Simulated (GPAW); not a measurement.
## 1T-PtSeTe monolayer: dipole along the normal against field, fitted and tested on a withheld row

System: 1T-PtSeTe monolayer, 1 Te, 1 Pt and 1 Se in the cell. Cell as run: a = 3.888, b = 3.888, c = 18.697 Å, angles 90.0, 90.0, 120.0°, 3 atoms. From the study “Screening of a field by 1T-PtSeTe monolayer”.

Method: GPAW, PAW setups; layer in a repeated cell with vacuum, relaxation of atoms and in-plane cell; induced dipole against applied field (GPAW 26.7.0). Settings shared by all rows: cutoff 400 eV. The levels nearest the Fermi level on the mesh lie 1.01 eV apart, so the slab is gapped there: the smearing puts the Fermi level inside the gap, and from either face the ionisation energy is the work function plus 0.49 eV. Both are Kohn-Sham levels on the mesh, and semilocal gaps are too small, so the affinity tends to come out too large and the ionisation energy too small. The relaxation of atoms and cell ran in a fully periodic cell without the dipole layer, so the atoms of this polar layer felt a small spurious field. The layer's cell and atoms come from the relaxation; spin-orbit coupling and temperature are left out.

Results; the value marked ? is withheld:

```tsv
field (V/Å)	dipole along the normal (e·Å)
-0.2	-0.1316
-0.1	-0.0940
-0.05	-0.0752
0	-0.0567
0.05	?
0.1	-0.0188
0.2	0.0189
0.3	0.0567
```

**Question.** Fit the rows given and predict the dipole along the normal at field = 0.05 V/Å.

**Law.** In a weak field the induced dipole is proportional to the field, so the points should lie on a straight line whose intercept is the permanent dipole. In symbols, p = c0 + c1 F, with dipole along the normal in e·Å.

**Fit.** Least squares on 7 rows: the means are 0.0357143 for F and -0.0429571 for the value; the sums about the means are Sxx = 0.183571 and Sxy = 0.0691293. So c1 = Sxy/Sxx = 0.37658 and c0 = -0.0429571 − c1 × 0.0357143 = -0.056406.

```tsv
field (V/Å)	computed	fit	computed − fit
-0.2	-0.1316	-0.13172	0.00012
-0.1	-0.0940	-0.09406	0.00006
-0.05	-0.0752	-0.07523	0.00003
0	-0.0567	-0.05641	-0.00029
0.1	-0.0188	-0.01875	-0.00005
0.2	0.0189	0.01891	-0.00001
0.3	0.0567	0.05657	0.00013
```

The slope, 0.377 e Å²/V, is the response of the cell; times 14.40 eV Å it is a polarisability volume α of 5.42 Å³. Over the cell's area of 13.09 Å², 4πα/A = 5.21 Å, which in a slab model is d (1 − 1/ε).

**Prediction.** At field = 0.05 V/Å the law predicts -0.03758 e·Å. The computed value is -0.0376 e·Å, within one unit of its last digit of the prediction. The row lies between fitted rows, so this is an interpolation. The miss is of the size of the rounding of the printed values.

Wall times in the study that this comes from, which may hold more runs than are used here (GPAW, whole script, PBE, TePtSe, 3 atoms, k-mesh 9×9, cutoff 400 eV): 8 runs, 26 to 98 s each, on 1 thread of Arm Neoverse V2, shared host.

[Logs are printed without paths, hosts, clocks, repeated set-up lines and the standing remarks that a program may print on its own settings, such as how far it seeks lower states.]

[Hosts, paths, dates, database ids (printed as entryN), source tags and the programs' standing remarks are cut or masked in the printed files.]
